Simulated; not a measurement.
# Cl on Al(111): change of the work function, part 3 of 5

Aim: the work function of Al(111) at several coverages of Cl (fcc site), and the dipole that each adsorbate carries.

Plane-wave DFT, PBE-D3(BJ), built-in PAW.

So far, work function, upper face (eV): step 2 (the clean slab) 4.00; step 3 (37 atoms, coverage 0.111 ML, cell 3x3) 4.22.

### 4. The covered slab, k-mesh 6×6×1, coverage 0.25 ML

System of this step: Cl/Al(111). The cell holds 17 atoms: 16 Al and 1 Cl. Its edges and angles: a = 5.728 Å, b = 5.728 Å, c = 26.529 Å, α = 90.0°, β = 90.0°, γ = 60.0°. Vacuum lies along c.

Another coverage, to see how the dipoles act on each other as their distance changes.

Contents of input.yaml:

```yaml
crystal:
  lattice:
    - [5.7275649276, 0.0, 0.0]
    - [2.8637824638, 4.9602167292, 0.0]
    - [0.0, 0.0, 26.5293681529]
  atoms:
    - { symbol: Al, position: [0.0, 0.0, 0.3392466774] }
    - { symbol: Al, position: [0.1666666667, 0.1666666667, 0.4273855497] }
    - { symbol: Al, position: [0.3333333333, 0.3333333333, 0.5118003754] }
    - { symbol: Al, position: [0.0, 0.0, 0.5982575887] }
    - { symbol: Al, position: [0.0, 0.5, 0.3392466774] }
    - { symbol: Al, position: [0.1666666667, 0.6666666667, 0.4273855497] }
    - { symbol: Al, position: [0.3333333333, 0.8333333333, 0.5118003754] }
    - { symbol: Al, position: [0.0, 0.5, 0.5982575887] }
    - { symbol: Al, position: [0.5, 0.0, 0.3392466774] }
    - { symbol: Al, position: [0.6666666667, 0.1666666667, 0.4273855497] }
    - { symbol: Al, position: [0.8333333333, 0.3333333333, 0.5118003754] }
    - { symbol: Al, position: [0.5, 0.0, 0.5982575887] }
    - { symbol: Al, position: [0.5, 0.5, 0.3392466774] }
    - { symbol: Al, position: [0.6666666667, 0.6666666667, 0.4273855497] }
    - { symbol: Al, position: [0.8333333333, 0.8333333333, 0.5118003754] }
    - { symbol: Al, position: [0.5, 0.5, 0.5982575887] }
    - { symbol: Cl, position: [0.1666666667, 0.1666666667, 0.6607533226] }
kpoints:
  mp_grid: { grid: [6, 6, 1] }
hamiltonian:
  xc: pbe
  dispersion: d3bj
scf:
  occupations: { method: fermi_dirac, width: 0.1 }
  convergence: { dr2_threshold: 1.0e-08 }
efield:
  axis: 3
  dipole_correction: true
  ramp_position: 0.97
  ramp_width: 0.06
relax:
  f_tol: 0.02
  max_steps: 60
  constraints: [{ sites: [0, 1, 4, 5, 8, 9, 12, 13] }]
output:
  bader: true
  dos: { projected: true, e_range: [-8, 4] }
  write_potential: true
  write_density: true
  volumetric_format: npy
  elf: true
```

The run is started by

```
$ dft run input.yaml --threads 4 --pin off --max-ram 6144MiB --backend cpu --events-out ev --progress --plain --runs-dir out
```

Numbers of over 12 decimals in the logs are rounded to 6 here.

The log of the run:

```text
[...]
Crystal: 17 atoms, lattice volume = 753.698 Å³
Basis set: ecut = 420 eV, 14813 PW (Γ), exchange–correlation on 80×80×360 points (8 copies of the dense FFT grid, shifted against one another)
Bands: 45, of which v1, the nominal top of the filled ones, is band 28 counted from 1 (27 counted from 0)
Symmetry: 6 space group operations
[...]
k-points: 7 of 36 (time reversal used)
[...]
SCF iter   1: F=—  HF=-9682.295480 eV  |F-HF|=—  |Δ(HF+E_count)|=         —  Δρ=1.80e-3  dr2=3.95e-1  ethr=1.77e-3  p=0.006 e·Å  D=1.41e-3 V/Å  ΔV_dip=-0.04 eV  dr2_dipole=2.49e-2  V_vac-E_F(+/−)=3.94/3.97 eV  ⟨swp⟩=16.6  Hψ=2395  notcnv=0  defer=2
[...]
SCF iter   8: F=-9682.263570 eV  HF=-9682.263570 eV  |F-HF|=1.32e-8  |Δ(HF+E_count)|=   1.03e-7  Δρ=5.37e-7  dr2=8.97e-9  ethr=1.82e-11  p=0.076 e·Å  D=1.82e-2 V/Å  ΔV_dip=-0.48 eV  dr2_dipole=3.17e-9  V_vac-E_F(+/−)=3.52/4.00 eV  ⟨swp⟩=19.1  Hψ=2799  notcnv=0
SCF 1 converged in 8 iterations: F = -9682.263570 eV  dr2 = 8.97e-9
[...]
relax step   1: F+E_penalty+E_count = -9682.26357021 eV  Δ(F+E_penalty+E_count) = +0.000e0 eV  max|allowed force component| = 2.461e0 eV/Å  Δτ_max = 0.0000 Å  (8 SCF iters, accepted)
[...]
SCF iter   1: F=—  HF=-9682.624807 eV  |F-HF|=—  |Δ(HF+E_count)|=         —  Δρ=2.06e-3  dr2=1.98e-1  ethr=2.65e-4  p=0.076 e·Å  D=1.82e-2 V/Å  ΔV_dip=-0.48 eV  dr2_dipole=7.15e-2  V_vac-E_F(+/−)=3.54/4.02 eV  ⟨swp⟩=1.3  Hψ=1256  notcnv=0  defer=9
[...]
eigensolver tolerance schedule calibrated: the retry pair's looser diagonalisation under-reported the residual by θ = 0.26 (0.25/decade); ethr = c·dr2/N_el runs at the constant in force after the calibration composes with the one it found (an armed cap, an earlier calibration), c = 1.6e-2
[...]
SCF iter   2: F=—  HF=-9682.605837 eV  |F-HF|=—  |Δ(HF+E_count)|=   1.90e-2  Δρ=1.67e-3  dr2=3.82e-2  ethr=5.94e-5  p=0.031 e·Å  D=7.45e-3 V/Å  ΔV_dip=-0.20 eV  dr2_dipole=2.27e-4  V_vac-E_F(+/−)=3.80/4.00 eV  ⟨swp⟩=3.4  Hψ=863  notcnv=0  defer=9
[...]
SCF iter   8: F=-9682.596006 eV  HF=-9682.596006 eV  |F-HF|=8.03e-9  |Δ(HF+E_count)|=   3.42e-8  Δρ=3.15e-7  dr2=1.35e-9  ethr=3.00e-12  p=0.033 e·Å  D=7.97e-3 V/Å  ΔV_dip=-0.21 eV  dr2_dipole=9.96e-11  V_vac-E_F(+/−)=3.78/3.99 eV  ⟨swp⟩=17.7  Hψ=2140  notcnv=0
SCF 2 converged in 8 iterations: F = -9682.596006 eV  dr2 = 1.35e-9
[...]
relax step   2: F+E_penalty+E_count = -9682.59600591 eV  Δ(F+E_penalty+E_count) = -3.324e-1 eV  max|allowed force component| = 1.198e0 eV/Å  Δτ_max = 0.0777 Å  (8 SCF iters, accepted)
[...]
SCF iter   8: F=-9682.727788 eV  HF=-9682.727788 eV  |F-HF|=2.31e-8  |Δ(HF+E_count)|=   4.10e-7  Δρ=7.24e-7  dr2=7.90e-9  ethr=1.94e-12  p=-0.056 e·Å  D=-1.34e-2 V/Å  ΔV_dip=0.35 eV  dr2_dipole=4.61e-10  V_vac-E_F(+/−)=4.32/3.96 eV  ⟨swp⟩=18.0  Hψ=2714  notcnv=0
SCF 3 converged in 8 iterations: F = -9682.727788 eV  dr2 = 7.90e-9
[...]
relax step   3: F+E_penalty+E_count = -9682.72778757 eV  Δ(F+E_penalty+E_count) = -1.318e-1 eV  max|allowed force component| = 2.029e-1 eV/Å  Δτ_max = 0.2000 Å  (8 SCF iters, accepted)
[...]
relax step   4: F+E_penalty+E_count = -9682.73201889 eV  Δ(F+E_penalty+E_count) = -4.231e-3 eV  max|allowed force component| = 7.000e-2 eV/Å  Δτ_max = 0.1088 Å  (8 SCF iters, accepted)
SCF iter   1: F=—  HF=-9682.736589 eV  |F-HF|=—  |Δ(HF+E_count)|=         —  Δρ=5.51e-4  dr2=1.09e-2  ethr=2.76e-4  p=-0.087 e·Å  D=-2.08e-2 V/Å  ΔV_dip=0.55 eV  dr2_dipole=3.35e-4  V_vac-E_F(+/−)=4.52/3.96 eV  ⟨swp⟩=2.1  Hψ=681  notcnv=0  defer=11
[...]
SCF iter   7: F=-9682.734911 eV  HF=-9682.734911 eV  |F-HF|=1.49e-8  |Δ(HF+E_count)|=   7.10e-8  Δρ=3.94e-7  dr2=1.35e-9  ethr=1.82e-11  p=-0.080 e·Å  D=-1.92e-2 V/Å  ΔV_dip=0.51 eV  dr2_dipole=4.33e-13  V_vac-E_F(+/−)=4.47/3.96 eV  ⟨swp⟩=15.6  Hψ=2272  notcnv=0
SCF 5 converged in 7 iterations: F = -9682.734911 eV  dr2 = 1.35e-9
relax step   5: F+E_penalty+E_count = -9682.73491060 eV  Δ(F+E_penalty+E_count) = -2.892e-3 eV  max|allowed force component| = 8.971e-3 eV/Å  Δτ_max = 0.0355 Å  (7 SCF iters, accepted)
[...]
WARN: The output density's exchange-correlation potential varies sharply where the density is thin. Do not read a vacuum level from v_tot or v_xc, or from such a field of the output density. On a cell that repeats whose density bears no net charge and no dipole along the vacuum's axis use v_es (v_loc + v_h of the components); under efield.dipole_correction with no amplitude use v_es + v_field, which holds any externa [...]
SCF converged after 7 iterations
Free energy (F): -9682.734911 eV
[...]
Internal energy: -9682.510261 eV  (E = F + TS)
E sigma→0 (E₀):  -9682.622586 eV
Entropy (-TS):   -0.224650 eV (-13.215 meV/atom)
Fermi energy:    0.384082 eV
Dipole field:    D = -0.019215 V/Å  (p = -0.080036 e·Å, saw-weighted, corrected)
Work function:   Φ+ = 4.4693 eV   Φ− = 3.9595 eV
[...]
--- Forces (eV/Å), atoms counted from 1 ---
  atom   1  Al    -0.07780163    -0.04491879     0.12306851
  atom   2  Al    -0.00000000    -0.00000000    -0.01890950
  atom   3  Al    -0.00103248    -0.00059610    -0.00810694
  atom   4  Al    -0.00373230    -0.00215484     0.00793742
  atom   5  Al     0.00000000     0.08983758     0.12306851
  atom   6  Al     0.09952376    -0.05746007    -0.14818100
  atom   7  Al    -0.00000000     0.00119221    -0.00810694
  atom   8  Al     0.00000000     0.00430969     0.00793742
  atom   9  Al     0.07780163    -0.04491879     0.12306851
  atom  10  Al    -0.00000000     0.11492013    -0.14818100
  atom  11  Al     0.00103248    -0.00059610    -0.00810694
  atom  12  Al     0.00373230    -0.00215484     0.00793742
  atom  13  Al    -0.00000000    -0.00000000     0.10143340
  atom  14  Al    -0.09952376    -0.05746007    -0.14818100
  atom  15  Al    -0.00000000    -0.00000000    -0.00897133
  atom  16  Al     0.00000000     0.00000000     0.00750171
  atom  17  Cl     0.00000000     0.00000000    -0.00521379
  max |Σ_I F_I| component: 5.53e-6 eV/Å
--- Band table (eV; the first three rows and the last of 7) ---
  k-point 0: bands = [... 24 lower, -1.4986, -1.4986, -1.1499, 0.1244, 0.3467, 0.4179, 0.4179, 0.7699, ... 13 higher]
  k-point 1: bands = [... 24 lower, -0.9110, -0.8452, -0.5845, -0.1028, -0.0169, 0.1939, 0.5237, 1.2387, ... 13 higher]
  k-point 2: bands = [... 24 lower, -0.4561, -0.2411, 0.1921, 0.5881, 0.6211, 0.8876, 1.0268, 1.4436, ... 13 higher]
  k-point 6: bands = [... 24 lower, -0.6338, -0.2740, 0.2788, 0.7427, 1.7891, 1.8263, 2.1565, 2.3642, ... 13 higher]
--- Relaxed structure (5 steps of the walk, 5 accepted, 0 SCFs on fresh bases) ---
  F+E_penalty+E_count = -9682.73491060 eV   max|allowed force component| = 8.971e-3 eV/Å
  atoms:
[...]
- { symbol: Al, position: [0.166667, 0.166667, 0.427386] }
    - { symbol: Al, position: [0.331672, 0.331672, 0.512670] }
    - { symbol: Al, position: [-0.00500175, -0.00500175, 0.598605] }
    - { symbol: Al, position: [0.0, 0.500000, 0.339247] }
    - { symbol: Al, position: [0.166667, 0.666667, 0.427386] }
    - { symbol: Al, position: [0.331672, 0.836655, 0.512670] }
    - { symbol: Al, position: [-0.00500175, 0.510003, 0.598605] }
    - { symbol: Al, position: [0.500000, -1.7959490104491818e-17, 0.339247] }
    - { symbol: Al, position: [0.666667, 0.166667, 0.427386] }
    - { symbol: Al, position: [0.836655, 0.331672, 0.512670] }
    - { symbol: Al, position: [0.510003, -0.00500175, 0.598605] }
    - { symbol: Al, position: [0.500000, 0.500000, 0.339247] }
    - { symbol: Al, position: [0.666667, 0.666667, 0.427386] }
    - { symbol: Al, position: [0.833333, 0.833333, 0.510020] }
    - { symbol: Al, position: [0.500000, 0.500000, 0.596193] }
    - { symbol: Cl, position: [0.166667, 0.166667, 0.673688] }
--- Bader charges: 17 sites ---
  site symbol  charge [e]  shift [e]
     0     Al      0.0306     0.0000
     1     Al      0.0183     0.0000
     2     Al      0.0523     0.0000
     3     Al      0.2563     0.0004
     4     Al      0.0305     0.0000
     5     Al     -0.0226     0.0000
     6     Al      0.0524     0.0000
     7     Al      0.2563     0.0004
     8     Al      0.0305     0.0000
     9     Al     -0.0226     0.0000
    10     Al      0.0524     0.0000
    11     Al      0.2563     0.0004
    12     Al      0.0198     0.0000
    13     Al     -0.0226     0.0000
    14     Al     -0.1236     0.0000
    15     Al     -0.0040     0.0001
    16     Cl     -0.8602     0.0012
  estimated error of the sums over rays = 4.3e-4 e
```

Run time: 86 s. Hardware: 4 threads of Intel Xeon Platinum 8259CL at 2.50GHz (Skylake/Cascade Lake), shared host; peak memory 1.4 GiB; 5.6 min of CPU time.

Relaxation path:

| step | energy less that of the first step (eV) | largest force component (eV/Å) |
| --- | --- | --- |
| 1 | 0.0000 | 2.4605 |
| 2 | -0.3324 | 1.1980 |
| 3 | -0.4642 | 0.2029 |
| 4 | -0.4684 | 0.0700 |
| 5 | -0.4713 | 0.0090 |

The run keeps the 6 symmetry operations that it works with, so distortions that break them were not tested.

The atoms that moved most (Å):

| atom | dx | dy | dz | length |
| --- | --- | --- | --- | --- |
| Cl17 | 0.000 | 0.000 | 0.343 | 0.343 |
| Al16 | 0.000 | 0.000 | -0.055 | 0.055 |
| Al4 | -0.043 | -0.025 | 0.009 | 0.050 |
| Al8 | 0.000 | 0.050 | 0.009 | 0.050 |
| Al12 | 0.043 | -0.025 | 0.009 | 0.050 |
| Al15 | 0.000 | 0.000 | -0.047 | 0.047 |
| Al3 | -0.014 | -0.008 | 0.023 | 0.028 |
| Al11 | 0.014 | -0.008 | 0.023 | 0.028 |

Final coordinates:

```cif
data_structure
_symmetry_space_group_name_H-M 'P 1'
_symmetry_Int_Tables_number 1
_cell_length_a 5.7276
_cell_length_b 5.7276
_cell_length_c 26.5294
_cell_angle_alpha 90.000
_cell_angle_beta 90.000
_cell_angle_gamma 60.000
_cell_volume 753.70
loop_
_atom_site_label
_atom_site_type_symbol
_atom_site_fract_x
_atom_site_fract_y
_atom_site_fract_z
_atom_site_occupancy
Al1 Al 0.00000 0.00000 0.33925 1
Al2 Al 0.16667 0.16667 0.42739 1
Al3 Al 0.33167 0.33167 0.51267 1
Al4 Al 0.99500 0.99500 0.59860 1
Al5 Al 0.00000 0.50000 0.33925 1
Al6 Al 0.16667 0.66667 0.42739 1
Al7 Al 0.33167 0.83666 0.51267 1
Al8 Al 0.99500 0.51000 0.59860 1
Al9 Al 0.50000 0.00000 0.33925 1
Al10 Al 0.66667 0.16667 0.42739 1
Al11 Al 0.83666 0.33167 0.51267 1
Al12 Al 0.51000 0.99500 0.59860 1
Al13 Al 0.50000 0.50000 0.33925 1
Al14 Al 0.66667 0.66667 0.42739 1
Al15 Al 0.83333 0.83333 0.51002 1
Al16 Al 0.50000 0.50000 0.59619 1
Cl17 Cl 0.16667 0.16667 0.67369 1
```

Numbers from this step:

* energy at zero smearing: -9682.6226 eV
* work function, upper face: 4.469 eV
* work function, lower face: 3.959 eV
* dipole along the normal: -0.08004 e·Å
* step between the vacuum levels: 0.5098 eV

The density of states has structure finer than the step of the table below, so its rows give means over 0.25 eV, whole bins alone (the curve runs from -8 to 1.98 eV). Peaks (eV: height): -4.000: 13.2, -3.190: 19.4, -2.980: 14.1, -1.290: 14.0, -0.090: 16.2, 0.240: 14.8, 1.140: 14.4.

The density of states by energy, zero at the Fermi level; means over each step:

| energy (eV) | density of states (states/eV a cell) |
| --- | --- |
| -7.75 | 5.36 |
| -7.50 | 3.89 |
| -7.25 | 3.10 |
| -7.00 | 2.99 |
| -6.75 | 4.86 |
| -6.50 | 5.15 |
| -6.25 | 5.46 |
| -6.00 | 3.78 |
| -5.75 | 4.47 |
| -5.50 | 7.93 |
| -5.25 | 7.41 |
| -5.00 | 6.47 |
| -4.75 | 8.42 |
| -4.50 | 7.88 |
| -4.25 | 3.59 |
| -4.00 | 7.41 |
| -3.75 | 6.31 |
| -3.50 | 4.39 |
| -3.25 | 8.25 |
| -3.00 | 7.34 |
| -2.75 | 4.26 |
| -2.50 | 7.58 |
| -2.25 | 7.18 |
| -2.00 | 6.29 |
| -1.75 | 5.56 |
| -1.50 | 5.28 |
| -1.25 | 7.93 |
| -1.00 | 7.22 |
| -0.75 | 4.07 |
| -0.50 | 8.05 |
| -0.25 | 6.54 |
| 0.00 | 7.07 |
| 0.25 | 8.50 |
| 0.50 | 6.38 |
| 0.75 | 7.38 |
| 1.00 | 9.49 |
| 1.25 | 8.26 |
| 1.50 | 6.47 |
| 1.75 | 7.68 |

Projected DOS per atom over height of the atomic layer and energy from the Fermi level. Layers: Al4 Al4 Al4 Al4 Cl from below.

Ten even steps from '0' (0.14 states/eV) to '9' (2.51 states/eV), each cell a mean:
```
11010
11110
11110
11010
10010
11110
10000
10000
10000
11110
00000
11102
10002
00003
11109
00007
00006
00002
00001
00000
00000
00000
```
Columns: height of the atomic layer (Å) from 9 to 17.9 (not evenly spaced); rows upwards: energy from the Fermi level (eV) from -7.96 to 1.95.

ELF in the ca plane at fractional y = 0.167, with atoms of Al and Cl within 0.2 Å of it. It is the smooth field of the valence electrons, not physical close to the nuclei.

Ten even steps from '0' (0.00) to '9' (0.88), each cell a mean:
```
76555666655555666776543467764210000000000000
76555666655555666677653112321000000000000000
77656655566666655567875200000000000000000000
76566511267666543357886310000000000000000000
66567312147665432246886410000000000000000000
66567401157666532347886410000000000000000000
76666632466666654467885200000000000000000000
76555666665666666667764111110000000000000000
75555566655555666776643245543100000000000000
76555666665666666676533689875310000000000000
77656632466676654566436899997520000000000000
76566301157766533344337976998631000000000000
66566312147766432344237964899631000000000000
76666510257676543455336998998521000000000000
77656665566666655666435899987420000000000000
```
Columns run along c (16.0 Å, from fractional 0.33 to 0.94 of the cell), rows up along a (5.7 Å). Atoms in or near the plane, at fractional coordinates: Al at (0.43, 0.17), Al at (0.43, 0.67), Cl at (0.67, 0.17).

Electrostatic potential energy in the ca plane at fractional y = 0.167, with atoms of Al and Cl within 0.2 Å of it. With pseudopotentials it is smooth inside the atoms' cores, unlike the true potential.

Values in eV, 8 rows by 16 columns, each cell a mean:
```
-11   0  -2   0  -9  -8  -5 -10   1   3   5   5   5   5   5   5
 -4  -2 -13  -6  -3  -2  -1  -4   2   4   5   5   5   5   5   5
  1  -5 -10 -11   1   1   2   1   3   4   5   5   5   5   5   5
 -4  -2 -13  -6  -3  -2  -1  -4   2   4   5   5   5   5   5   5
-11   0  -2   0  -9  -8  -5 -10   1   3   5   5   5   5   5   5
 -4  -2 -13  -6  -4  -3  -1  -4  -6 -11   3   5   5   5   5   5
  1  -5 -10 -11   1   1   2   0 -12 -18   1   5   5   5   5   5
 -4  -2 -13  -6  -3  -2   0  -3  -7 -12   3   5   5   5   5   5
```
Columns run along c (16.0 Å, from fractional 0.33 to 0.94 of the cell; values clipped at the 3rd and 97th percentile), rows up along a (5.7 Å). Atoms in or near the plane, at fractional coordinates: Al at (0.43, 0.17), Al at (0.43, 0.67), Cl at (0.67, 0.17).

Valence density in the ca plane at fractional y = 0.167, with atoms of Al and Cl within 0.2 Å of it. It is the smooth field of the valence electrons, not physical close to the nuclei.

Values in e/Å³, 8 rows by 16 columns, each cell a mean:
```
0.2 0.2 0.2 0.2 0.2 0.2 0.2 0.2 0.1 0.1 0.0 0.0 0.0 0.0 0.0 0.0
0.2 0.2 0.2 0.2 0.2 0.2 0.2 0.2 0.1 0.0 0.0 0.0 0.0 0.0 0.0 0.0
0.2 0.2 0.1 0.2 0.2 0.1 0.1 0.2 0.1 0.0 0.0 0.0 0.0 0.0 0.0 0.0
0.2 0.2 0.2 0.2 0.2 0.2 0.2 0.2 0.1 0.0 0.0 0.0 0.0 0.0 0.0 0.0
0.2 0.2 0.2 0.2 0.2 0.2 0.2 0.2 0.1 0.1 0.0 0.0 0.0 0.0 0.0 0.0
0.2 0.2 0.2 0.2 0.2 0.2 0.2 0.2 0.6 1.0 0.1 0.0 0.0 0.0 0.0 0.0
0.2 0.2 0.1 0.2 0.2 0.2 0.1 0.2 1.1 1.1 0.3 0.0 0.0 0.0 0.0 0.0
0.2 0.2 0.2 0.2 0.2 0.2 0.2 0.2 0.7 1.0 0.1 0.0 0.0 0.0 0.0 0.0
```
Columns run along c (16.0 Å, from fractional 0.33 to 0.94 of the cell), rows up along a (5.7 Å). Atoms in or near the plane, at fractional coordinates: Al at (0.43, 0.17), Al at (0.43, 0.67), Cl at (0.67, 0.17).

The relaxation took 5 steps and lowered the energy by 0.47 eV; the largest force on the free atoms ends at 0.0090 eV/Å.

By hand: a sheet of dipoles makes a step −p/(ε₀A) in the electron's potential. With e/ε₀ = 180.95 V·Å, p = -0.08004 e·Å and A = 28.41 Å², that is −180.95 × (-0.08004) / 28.41 = +0.510 eV, and the two vacuum levels of the run differ by +0.510 eV.

The covered face has 4.47 eV, +0.47 eV against the clean one; the bare back face has moved by -0.02 eV, a measure of how thin the slab is.

(Part 3 of 5 ends here.)

[Logs are printed without paths, hosts, clocks, repeated set-up lines and the standing remarks that a program may print on its own settings, such as how far it seeks lower states.]

[Hosts, paths, dates, database ids (printed as entryN), source tags and the programs' standing remarks are cut or masked in the printed files.]

[Maps of the electrostatic potential energy from the program leave out the sawtooth potential of an applied field or a dipole correction, so their vacuum need not be flat; planar profiles and work functions include it.]

[The density of states shown here was stored with 400 of the rows of the run's finer table, so its peaks can read low, often by over a quarter, or be missed, and its means over a window can be off by a tenth or more.]
